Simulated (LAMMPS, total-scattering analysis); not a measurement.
# Bridging oxygens and Qⁿ classes in the glass 80 SiO₂ – 13 K₂O – 7 TiO₂

## Problem

A potassium titanosilicate glass has the composition 80 SiO₂ – 13 K₂O – 7 TiO₂ (mol %). The connectivity of its silicate network bears on how the melt flows and how the glass resists water, so an estimate from the batch alone is useful before any sample or simulation exists.

An oxygen bound to two silicon atoms is called bridging, and one bound to a single silicon non-bridging. A tetrahedron with $n$ bridging corners belongs to class $Q^n$. Silicon is the only network former here; potassium and titanium are both treated as modifiers. The atom numbers below belong to a simulation cell with twice the mole numbers of the formula. The shares of unusual oxygens come from a melt-quench run of classical molecular dynamics and are needed only in part (d).

| quantity | symbol | value | unit | origin |
| --- | --- | --- | --- | --- |
| atoms of Si in the cell | $N_{Si}$ | 160 | – | from the composition of the simulated cell |
| atoms of O in the cell | $N_{O}$ | 374 | – | from the composition of the simulated cell |
| share of free oxygens | $f_0$ | 1.9 | % | computed [1] |
| share of oxygens with three formers | $f_3$ | 0 | % | computed [1] |

[1] Computed: LAMMPS, classical molecular dynamics, Morse and Coulomb pair potential with partial charges (Pedone and co-workers, 2006).

(a) How many oxygens bridge two tetrahedra, and how many bridges has a tetrahedron on average?

(b) What share of the tetrahedra is $Q^4$ if the corners bridge independently, and what share if the non-bridging oxygens avoid each other?

(c) Does the network lie above the rigidity threshold of three constraints an atom?

(d) How do free oxygens (no silicon neighbour) and triclusters (three silicon neighbours) change the count, and does the simulated glass bear it out?

## Solution

### Balance of silicon–oxygen bonds

Let every silicon have four oxygen neighbours. The number of formers is $T=N_{Si}=160$, and the cell holds $4T$ silicon–oxygen bonds. Assume also that every oxygen has either one or two silicon neighbours. Counting first the oxygens and then their bonds gives

$$N_{BO}+N_{NBO}=N_O,\qquad 2N_{BO}+N_{NBO}=4T.$$

Twice the first equation less the second eliminates $N_{BO}$:

$$N_{NBO}=2N_O-4T=2\times374-4\times160=108.$$

This leaves $374-108=266$ bridging oxygens. The non-bridging share is

$$f_{NBO}=100\times\frac{108}{374}=28.9\ \%.$$

For pure silica, $N_O=2T$ and the formula gives no non-bridging oxygen, as it should. Each K₂O unit adds one oxygen and therefore two non-bridging ones; each TiO₂ unit adds two oxygens and therefore four.

Every non-bridging oxygen takes one of the $4T$ corners. The rest are bridges, so

$$\frac{N_{NBO}}{T}=\frac{108}{160}=0.675,\qquad \bar n=4-\frac{N_{NBO}}{T}=4-0.675=3.33.$$

### Two ways to spread the bridges

The mean does not fix the classes; a rule for placing the non-bridging oxygens is needed. If each corner bridges independently with probability $p$, then $\bar n=4p$ and

$$p=\frac{3.33}{4}=0.833,\qquad Q^n_{rand}=\binom{4}{n}p^n(1-p)^{4-n}.$$

For $n=4$ only the fourth power remains:

$$Q^4_{rand}=100\times0.833^4=48.1\ \%.$$

If the non-bridging oxygens avoid each other, only $Q^3$ and $Q^4$ occur. With $x$ the fraction of $Q^4$, the mean is $\bar n=4x+3(1-x)=3+x$, and

$$Q^4_{bin}=100\times(3.33-3)=33.0\ \%.$$

### Constraints an atom

An atom with $r\ge2$ bonds has $r/2$ stretching constraints, since each bond is shared by two atoms, and $2r-3$ angular ones. This gives 7 for silicon and 2 for a bridging oxygen. A non-bridging oxygen has a single bond and no angle at its own site, so the angular term is zero, not $2r-3$, and ½ remains. Over the silicon and oxygen atoms,

$$n_c=\frac{7\times160+2\times266+108/2}{160+374}=\frac{1652+54}{534}=3.19.$$

The count lies above three, but only if all angles are stiff. The Si–O–Si angle in silicates is soft and widely spread. Dropping that one constraint at each bridging oxygen removes about half a constraint an atom, which puts the network below the threshold. The count therefore places the glass near the threshold without settling the side. Constraints from the modifier ions are left out.

### Free oxygens and triclusters

Let $N_k$ be the number of oxygens with $k$ silicon neighbours. The two balances become

$$N_0+N_1+N_2+N_3=N_O,\qquad N_1+2N_2+3N_3=4T.$$

Twice the first less the second gives

$$N_1+2N_0-N_3=2N_O-4T.$$

Without triclusters, each free oxygen thus replaces two non-bridging oxygens by itself and one further bridge. Divided by $N_O$, the relation gives the corrected non-bridging share:

$$f_1'=f_{NBO}-2f_0+f_3=28.9-2\times1.9+0=25.1\ \%.$$

| step | symbol | value | unit |
| --- | --- | --- | --- |
| network formers | $T$ | 160.0 | – |
| non-bridging oxygens | $N_{NBO}$ | 108.0 | – |
| share of the oxygens that are non-bridging | $f_{NBO}$ | 28.9 | % |
| non-bridging oxygens a tetrahedron | $NBO/T$ | 0.675 | – |
| mean number of bridges a tetrahedron | $\bar n$ | 3.33 | – |
| probability that a corner bridges | $p$ | 0.833 | – |
| share of Q4, random model | $Q^4_{rand}$ | 48.1 | % |
| share of Q4, two-class model | $Q^4_{bin}$ | 33.0 | % |
| constraints an atom of the network (formers and oxygens): 7 a tetrahedral atom, 2 a bridging, ½ a non-bridging oxygen | $n_c$ | 3.19 | – |
| non-bridging share allowed for free oxygens and triclusters | $f_1'$ | 25.1 | % |

### The simulated glass

The reference was computed with LAMMPS, using a fitted pair potential of Morse and Coulomb terms with partial charges (Pedone and co-workers, 2006). It is not an electronic-structure calculation. Neighbours are counted within a cutoff at the first minimum of each pair function.

Oxygens by number of formers bound, simulated glass (computed: LAMMPS, classical molecular dynamics, Morse and Coulomb pair potential with partial charges (Pedone and co-workers, 2006)):

| formers bound | share (%) |
| --- | --- |
| 0 | 1.90 |
| 1 | 25.1 |
| 2 | 73.0 |
| 3 or more | 0 |

Qⁿ classes over all tetrahedra, simulated glass (computed: LAMMPS, classical molecular dynamics, Morse and Coulomb pair potential with partial charges (Pedone and co-workers, 2006)):

| n | share (%) |
| --- | --- |
| 0 | 0 |
| 1 | 1.20 |
| 2 | 8.10 |
| 3 | 38.8 |
| 4 | 51.9 |

| quantity | model | reference value | unit | model less reference |
| --- | --- | --- | --- | --- |
| share of non-bridging oxygens | 28.9 | 25.1 (a) | % | +3.80 |
| the same with free oxygens and triclusters counted | 25.1 | 25.1 (a) | % | 0 |
| mean number of bridges | 3.33 | 3.41 (a) | – | −0.080 |
| share of Q4, random model | 48.1 | 51.9 (a) | % | −3.8 |
| share of Q4, two-class model | 33.0 | 51.9 (a) | % | −18.9 |

(a) Full calculation, as in [1].

The composition alone overstates the non-bridging share by 3.8 percentage points. Free oxygens account for this, as the corrected share shows. That exact match is a check of bookkeeping, not a prediction: $f_0$ comes from the same run, and the balance must then close if silicon has four neighbours on average. What it confirms is that average.

The same free oxygens raise $\bar n$ by about 0.09, which explains the gap of 0.08 within rounding. They are only about seven atoms in this cell, so another quench could give a noticeably different correction.

The random model puts $Q^4$ too low by 3.8 points. Its slope with respect to $\bar n$ is $p^3$, about 0.6, so the missing 0.08 bridges are worth about 5 points. With that correction the model would lie about one point too high, which is one or two tetrahedra in this cell and calls for no further cause.

The two-class model is too low by 18.9 points. The same correction to $\bar n$ recovers only about 8 of them. The simulation also has about 9 % of its tetrahedra in $Q^1$ and $Q^2$ together, which this model forbids.

The simulated glass therefore supports the bond count, once free oxygens are allowed for, and a nearly random spread. The second finding carries over less safely to a glass made in a furnace. Simulated quenches are extremely fast and freeze in the disorder of a hot melt; slower cooling would probably move the classes towards the two-class limit.

The larger doubt for the real material is titanium. It binds oxygen strongly and acts in part as a former, yet an oxygen linking it to a silicon tetrahedron is called non-bridging here. If all titanium were a four-coordinated former, TiO₂ would create no non-bridging oxygens, and their number would fall to about half. The comparison cannot test this choice, because the analysis of the simulation makes the same one.

### A neighbouring quantity: the coordination of titanium

The same balance can be written with titanium among the formers, its bonds to oxygen added to those of silicon. In the simulated glass about two thirds of the titanium atoms have four oxygen neighbours and the rest have five, so a count of four for titanium is a fair first step but slightly too low. Sorting the simulated oxygens by their silicon and titanium neighbours together would show whether the free oxygens are truly outside the network or are held by titanium.

Measured cost of a run of the study that this comes from (LAMMPS, dynamics of 20885 steps in all, K26Ti7Si80O187, 600 atoms): 46 s on 1 thread of AMD EPYC 9R45 (Zen 5), shared host.
